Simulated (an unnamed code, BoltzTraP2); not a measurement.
## Strain and the band edges of LuAlN2 (invented, alpha-NaFeO2 type)

What does a small strain do to the gap and valleys of LuAlN2 (invented, alpha-NaFeO2 type)? The cell was relaxed beforehand at this level; its volume lies 9.8 % over that of the starting entry.

Main program and level: unnamed code; DFT PBE, scalar-relativistic, plane waves, PAW.

### Step 1. The structure

Symmetry: R-3m, No. 166, trigonal system. The conventional cell has a = 3.164 Å, b = 3.164 Å, c = 15.260 Å, α = 90.00°, β = 90.00°, γ = 120.00°. Nearest to Al lie 6 N at 2.15 Å. Lu has 6 N at 2.31 Å nearest. Nearest to N lie 3 Al at 2.15 Å and 3 Lu at 2.31 Å. Farther neighbours and most contacts between anions are not listed.

### Step 2. Tight relaxation

The runs that follow take small differences, which need a base closer to rest than an ordinary relaxation gives.

The input, input.yaml:

```yaml
crystal:
  lattice:
    - [1.5821895508, 0.9134777332, 5.0866159749]
    - [-1.5821895508, 0.9134777332, 5.0866159749]
    - [0.0, -1.826954956, 5.0866160665]
  atoms:
    - { symbol: Al, position: [1.0, 0.0, 0.0] }
    - { symbol: Lu, position: [0.5, 0.5, 0.5] }
    - { symbol: "N", position: [0.2594544134, 0.2594544134, 0.2594544134] }
    - { symbol: "N", position: [0.7405455866, 0.7405455866, 0.7405455866] }
kpoints:
  mp_grid: { grid: [12, 12, 12] }
hamiltonian:
  xc: pbe
scf:
  occupations: { method: fixed }
output:
  forces: true
  stress: true
  eigenvalues: true
relax:
  adjacent_minimum: "off"
  f_tol: 0.001
  max_steps: 60
  cell: { stress_tol: 0.01 }
```

On the command line:

```sh
> dft run input.yaml --threads 2 --pin off --max-ram 5120MiB --backend cpu --events-out ev --progress --plain --runs-dir out
```

Numbers of over 12 decimals in the logs are rounded to 6 here.

The program printed:

```text
[...]
cell:  # Å, volume = 44.1141 Å³
    - [1.582238, 0.913506, 5.086788]
    - [-1.582238, 0.913506, 5.086788]
    - [0, -1.827011, 5.086788]
  atoms:
    - { symbol: Al, position: [1.0, -5.551115123125783e-17, 0.0] }
    - { symbol: Lu, position: [0.500000, 0.500000, 0.5] }
    - { symbol: N, position: [0.259458, 0.259458, 0.259458] }
    - { symbol: N, position: [0.740542, 0.740542, 0.740542] }
[key lines of the parts left out:]
SCF converged after 8 iterations
Free energy (F): -16043.099535 eV
Fermi energy:    14.749912 eV
P = ⅓ Tr σ = -0.0035 GPa (-0.035 kbar)
```

Run time: 8.3 s. Hardware: 2 threads of AMD EPYC 9R45, shared host; peak memory 0.51 GiB.

Little changed from the start: no atom moved by 0.005 Å and no cell edge by 0.1 %.

Numbers from this step:

```
free energy                         : -16043.0995 eV
pressure                            : -0.003515 GPa
energy per atom                     : -4010.7749 eV
volume per atom                     : 11.03 Å³
VBM k                               : 0, 0, 0
CBM k                               : 0, -0.5, -0.5
gap on the ground-state mesh        : 0.6910 eV
direct gap on the ground-state mesh : 2.209 eV
```

### Step 3. Curvature at the band edges

Central differences along 13 directions give the curvature at each extremum. Two step lengths are used, which the caption names.

The input, input.yaml:

```yaml
crystal:
  lattice:
    - [1.582237731, 0.91350555, 5.0867876139]
    - [-1.582237731, 0.91350555, 5.0867876139]
    - [0.0, -1.8270105897, 5.0867877055]
  atoms:
    - { symbol: Al, position: [1.0, 0.0, 0.0] }
    - { symbol: Lu, position: [0.5, 0.5, 0.5] }
    - { symbol: "N", position: [0.2594583933, 0.2594583933, 0.2594583933] }
    - { symbol: "N", position: [0.7405416067, 0.7405416067, 0.7405416067] }
kpoints:
  mp_grid: { grid: [12, 12, 12] }
hamiltonian:
  xc: pbe
scf:
  occupations: { method: gaussian, width: 0.01 }
  n_extra_bands: 10
output:
  eigenvalues: true
  eigenstates:
    kpoints:
      - [0.0, -0.5, -0.5]
      - [0.002014568, -0.502014568, -0.5]
      - [0.001163111, -0.498836889, -0.502326222]
      - [0.006476699, -0.493523301, -0.493523301]
      - [0.002246958, -0.50060207, -0.501644887]
      - [0.00060207, -0.502246958, -0.498355113]
      - [0.006004232, -0.496844797, -0.495420282]
      - [-0.003155203, -0.506004232, -0.504579718]
      [... 98 more points cut here ...]
checkpoint:
  read: start.run
  write: ck
  compress: false
  write_wavefunctions: false
  write_every: 100000
```

The program printed:

```text
Warning: checkpoint.read: basis.xc_grid differs: saved 2, current 1 (points along each axis for each point of the dense box; where the key is left out runs that use forces, runs that use the stress, dielectric runs by a finite field, finite-displacement phonons, runs of phonons.displacement_patterns under a GGA or a meta-GGA, phonons by method: dfpt, dielectric runs by the response, runs on support functions, runs on [...]
[...]
--- Band table (eV; the first three rows and the last of 189) ---
  k-point 0: bands = [... 15 lower, 12.2420, 14.2485, 14.2485, 14.7499, 17.4807, 19.0402, 19.0523, 19.0523, ... 6 higher]
  k-point 1: bands = [... 15 lower, 12.2509, 13.7314, 14.1288, 14.5685, 17.8394, 18.6793, 19.3047, 19.3182, ... 6 higher]
  k-point 2: bands = [... 15 lower, 12.2116, 12.7298, 13.9074, 14.0626, 18.1312, 18.4499, 19.9568, 20.0801, ... 6 higher]
  k-point 188: bands = [... 15 lower, 12.6261, 12.6261, 13.7549, 13.7549, 17.8182, 19.4058, 19.4058, 19.6941, ... 6 higher]
[key lines of the parts left out:]
SCF converged after 6 iterations
Free energy (F): -16043.099546 eV
Fermi energy:    15.095337 eV
```

Wall time 3.4 s (2 threads); peak memory 0.5 GiB; 6.4 s of CPU time.

This step gave:

```
gap                             : 0.691 eV
least direct gap at the extrema : 2.208 eV
```

Principal masses from central differences at 0.008 and 0.03 1/Å; none where several bands meet, where no mass tensor could be fitted or where the gap at the point is too small for a parabola. Band extrema:

```tsv
band	point	k1	k2	k3	valleys in the zone	degeneracy	E - E_VBM (eV)	direct gap there (eV)	m1 (m_e)	m2 (m_e)	m3 (m_e)	DOS mass of one valley (m_e)	conductivity mass (m_e)	non-parabolicity (1/eV)
conduction	F	0	-0.5	-0.5	3	1	0.691	2.208	0.194	0.238	1.22	0.383	0.295	-
valence	Γ	0	0	0	1	1	0	2.731	0.19	0.858	0.86	0.519	0.395	-
```

The refined gap is 0.691 eV, within a few meV of the value on the ground-state mesh. Spin–orbit coupling is left out, and with these heavy atoms it can move the edges and change the masses.

### Step 4. Strained cell: uniform, +0.5 %

Uniform scaling of the cell gives the volume potentials and the stiffness against it.

The cell differs from the one that the last finished run ended in (a 5.405 → 5.432 Å, b 5.405 → 5.432 Å, c 5.405 → 5.432 Å).

The input, input.yaml:

```yaml
crystal:
  lattice:
    - [1.5901489196, 0.9180730777, 5.112221552]
    - [-1.5901489196, 0.9180730777, 5.112221552]
    - [0.0, -1.8361456427, 5.1122216441]
  atoms:
    - { symbol: Al, position: [1.0, 0.0, 0.0] }
    - { symbol: Lu, position: [0.5, 0.5, 0.5] }
    - { symbol: "N", position: [0.2594583933, 0.2594583933, 0.2594583933] }
    - { symbol: "N", position: [0.7405416067, 0.7405416067, 0.7405416067] }
kpoints:
  mp_grid: { grid: [9, 9, 9] }
hamiltonian:
  xc: pbe
scf:
  occupations: { method: gaussian, width: 0.01 }
  n_extra_bands: 7
output:
  forces: true
  stress: true
  eigenvalues: true
  eigenstates:
    kpoints: [[0.0, 0.5, 0.5], [0.5, 0.0, 0.5], [0.5, 0.5, 0.0], [0.0, 0.0, 0.0]]
  write_potential: true
  volumetric_format: npy
relax:
  adjacent_minimum: "off"
  f_tol: 0.002
  max_steps: 30
```

The program printed:

```text
[...]
--- Relaxed structure (3 steps of the walk, 3 accepted, 0 SCFs on fresh bases) ---
  F+E_penalty+E_count = -16043.09328683 eV   max|allowed force component| = 8.911e-6 eV/Å
  atoms:
    - { symbol: Al, position: [1.0, 5.551115123125783e-17, 0.0] }
    - { symbol: Lu, position: [0.500000, 0.500000, 0.5] }
    - { symbol: N, position: [0.259313, 0.259313, 0.259313] }
    - { symbol: N, position: [0.740687, 0.740687, 0.740687] }
[key lines of the parts left out:]
SCF converged after 7 iterations
Free energy (F): -16043.093287 eV
Fermi energy:    14.889536 eV
P = ⅓ Tr σ = -2.8706 GPa (-28.706 kbar)
```

Elapsed: 4.5 s, on 2 threads; peak memory 0.43 GiB; 8.5 s of CPU time.

No atom moved by 0.005 Å in the relaxation.

From the run's Fermi level; bands 1 to 19 are filled. Levels at the listed points:

```tsv
k1	k2	k3	band 17 (eV)	band 18 (eV)	band 19 (eV)	band 20 (eV)	band 21 (eV)	band 22 (eV)
0	0.5	0.5	-2.727	-2.496	-1.923	0.3384	4.315	5.521
0.5	0	0.5	-2.727	-2.496	-1.923	0.3384	4.315	5.521
0.5	0.5	0	-2.727	-2.496	-1.923	0.3384	4.315	5.521
0	0	0	-0.902	-0.902	-0.4136	2.215	3.853	3.889
```

The pressure is -2.87 GPa.

### Step 5. Strained cell: uniform, -0.5 %

The same strain reversed: the difference of the two runs gives the linear term.

The cell differs from the one that the last finished run ended in (a 5.432 → 5.378 Å, b 5.432 → 5.378 Å, c 5.432 → 5.378 Å).

input.yaml, as its differences from that of step 4:

```diff
@@ -2,5 +2,5 @@
   lattice:
-    - [1.5901489196, 0.9180730777, 5.112221552]
-    - [-1.5901489196, 0.9180730777, 5.112221552]
-    - [0.0, -1.8361456427, 5.1122216441]
+    - [1.5743265423, 0.9089380222, 5.0613536758]
+    - [-1.5743265423, 0.9089380222, 5.0613536758]
+    - [0.0, -1.8178755368, 5.061353767]
   atoms:
```

The program printed:

```text
[...]
Crystal: 4 atoms, lattice volume = 43.456 Å³
Basis set: ecut = 420 eV, 833 PW (Γ), FFT grids on a1−a2, a2, −a2+a3, exchange–correlation on 48×72×48 points (8 copies of the dense FFT grid, shifted against one another)
Bands: 26, of which v1, the nominal top of the filled ones, is band 19 counted from 1 (18 counted from 0)
Symmetry: 12 space group operations
[...]
--- Relaxed structure (3 steps of the walk, 3 accepted, 0 SCFs on fresh bases) ---
  F+E_penalty+E_count = -16043.09308198 eV   max|allowed force component| = 3.406e-6 eV/Å
  atoms:
    - { symbol: Al, position: [1.000000, 0.0, 0.0] }
    - { symbol: Lu, position: [0.5, 0.5, 0.5] }
    - { symbol: N, position: [0.259599, 0.259599, 0.259599] }
    - { symbol: N, position: [0.740401, 0.740401, 0.740401] }
[key lines of the parts left out:]
SCF converged after 6 iterations
Free energy (F): -16043.093082 eV
Fermi energy:    15.381624 eV
P = ⅓ Tr σ = 3.0698 GPa (30.698 kbar)
```

The job ended after 4.3 s (2 threads; peak memory 0.44 GiB; 8.1 s of CPU time).

No atom moved by 0.005 Å in the relaxation.

From the run's Fermi level; bands 1 to 19 are filled. Levels at the listed points:

```tsv
k1	k2	k3	band 17 (eV)	band 18 (eV)	band 19 (eV)	band 20 (eV)	band 21 (eV)	band 22 (eV)
0	0.5	0.5	-2.779	-2.485	-1.878	0.2757	4.601	5.75
0.5	0	0.5	-2.779	-2.485	-1.878	0.2757	4.601	5.75
0.5	0.5	0	-2.779	-2.485	-1.878	0.2757	4.601	5.75
0	0	0	-0.868	-0.868	-0.3532	2.477	3.949	3.949
```

The pressure is 3.07 GPa.

### Step 6. Strained cell: along x, +0.5 %

A stretch along x gives the potentials and stresses for that axis.

input.yaml, as its differences from that of step 5:

```diff
@@ -2,5 +2,5 @@
   lattice:
-    - [1.5743265423, 0.9089380222, 5.0613536758]
-    - [-1.5743265423, 0.9089380222, 5.0613536758]
-    - [0.0, -1.8178755368, 5.061353767]
+    - [1.5901489196, 0.91350555, 5.0867876139]
+    - [-1.5901489196, 0.91350555, 5.0867876139]
+    - [0.0, -1.8270105897, 5.0867877055]
   atoms:
```

The program printed:

```text
[...]
Crystal: 4 atoms, lattice volume = 44.335 Å³
Basis set: ecut = 420 eV, 845 PW (Γ), FFT grids on a1−a2, a2, −a2+a3, exchange–correlation on 48×80×48 points (8 copies of the dense FFT grid, shifted against one another)
Bands: 26, of which v1, the nominal top of the filled ones, is band 19 counted from 1 (18 counted from 0)
Symmetry: 4 space group operations
[...]
--- Relaxed structure (3 steps of the walk, 3 accepted, 0 SCFs on fresh bases) ---
  F+E_penalty+E_count = -16043.09805853 eV   max|allowed force component| = 8.241e-4 eV/Å
  atoms:
    - { symbol: Al, position: [1.0, 5.551115123125783e-17, 1.1102230246251565e-16] }
    - { symbol: Lu, position: [0.5, 0.5, 0.500000] }
    - { symbol: N, position: [0.258765, 0.258765, 0.260665] }
    - { symbol: N, position: [0.741235, 0.741235, 0.739335] }
[key lines of the parts left out:]
SCF converged after 6 iterations
Free energy (F): -16043.098059 eV
Fermi energy:    15.060075 eV
P = ⅓ Tr σ = -0.9645 GPa (-9.645 kbar)
```

Elapsed: 9.9 s, on 2 threads; peak memory 0.53 GiB.

No atom moved by 0.005 Å in the relaxation.

From the run's Fermi level; bands 1 to 19 are filled. Levels at the listed points:

```tsv
k1	k2	k3	band 17 (eV)	band 18 (eV)	band 19 (eV)	band 20 (eV)	band 21 (eV)	band 22 (eV)
0	0.5	0.5	-2.729	-2.497	-1.908	0.3155	4.417	5.594
0.5	0	0.5	-2.729	-2.497	-1.908	0.3155	4.417	5.594
0.5	0.5	0	-2.75	-2.531	-1.908	0.3251	4.378	5.564
0	0	0	-0.908	-0.9034	-0.3913	2.305	3.853	3.888
```

### Step 7. Strained cell: along x, -0.5 %

The opposite sign, so that central differences cancel the even orders.

input.yaml, as its differences from that of step 6:

```diff
@@ -2,4 +2,4 @@
   lattice:
-    - [1.5901489196, 0.91350555, 5.0867876139]
-    - [-1.5901489196, 0.91350555, 5.0867876139]
+    - [1.5743265423, 0.91350555, 5.0867876139]
+    - [-1.5743265423, 0.91350555, 5.0867876139]
     - [0.0, -1.8270105897, 5.0867877055]
```

The program printed:

```text
[...]
Crystal: 4 atoms, lattice volume = 43.894 Å³
Basis set: ecut = 420 eV, 833 PW (Γ), FFT grids on a1−a2, a2, −a2+a3, exchange–correlation on 48×80×48 points (8 copies of the dense FFT grid, shifted against one another)
Bands: 26, of which v1, the nominal top of the filled ones, is band 19 counted from 1 (18 counted from 0)
Symmetry: 4 space group operations
[...]
--- Relaxed structure (3 steps of the walk, 3 accepted, 0 SCFs on fresh bases) ---
  F+E_penalty+E_count = -16043.09798419 eV   max|allowed force component| = 1.491e-3 eV/Å
  atoms:
    - { symbol: Al, position: [1.0, 0.0, 0.0] }
    - { symbol: Lu, position: [0.5, 0.5, 0.500000] }
    - { symbol: N, position: [0.260145, 0.260145, 0.258245] }
    - { symbol: N, position: [0.739855, 0.739855, 0.741755] }
[key lines of the parts left out:]
SCF converged after 6 iterations
Free energy (F): -16043.097984 eV
Fermi energy:    15.202815 eV
P = ⅓ Tr σ = 0.9958 GPa (9.958 kbar)
```

The job ended after 9.7 s (2 threads; peak memory 0.52 GiB; 19 s of CPU time).

Hardly anything moved in the relaxation; the energy changed by under 0.2 meV an atom.

From the run's Fermi level; bands 1 to 19 are filled. Levels at the listed points:

```tsv
k1	k2	k3	band 17 (eV)	band 18 (eV)	band 19 (eV)	band 20 (eV)	band 21 (eV)	band 22 (eV)
0	0.5	0.5	-2.764	-2.481	-1.889	0.3042	4.502	5.68
0.5	0	0.5	-2.764	-2.481	-1.889	0.3042	4.502	5.68
0.5	0.5	0	-2.744	-2.446	-1.89	0.2937	4.543	5.71
0	0	0	-0.8623	-0.8572	-0.3702	2.389	3.897	3.934
```

[end of part 1 of 2]

[Launcher and loader lines and one remark on files are left out of these logs.]

[Logs are printed without paths, hosts, clocks, repeated set-up lines and the standing remarks that a program may print on its own settings, such as how far it seeks lower states.]

[Hosts, paths, dates, database ids (printed as entryN), source tags and the programs' standing remarks are cut or masked in the printed files.]
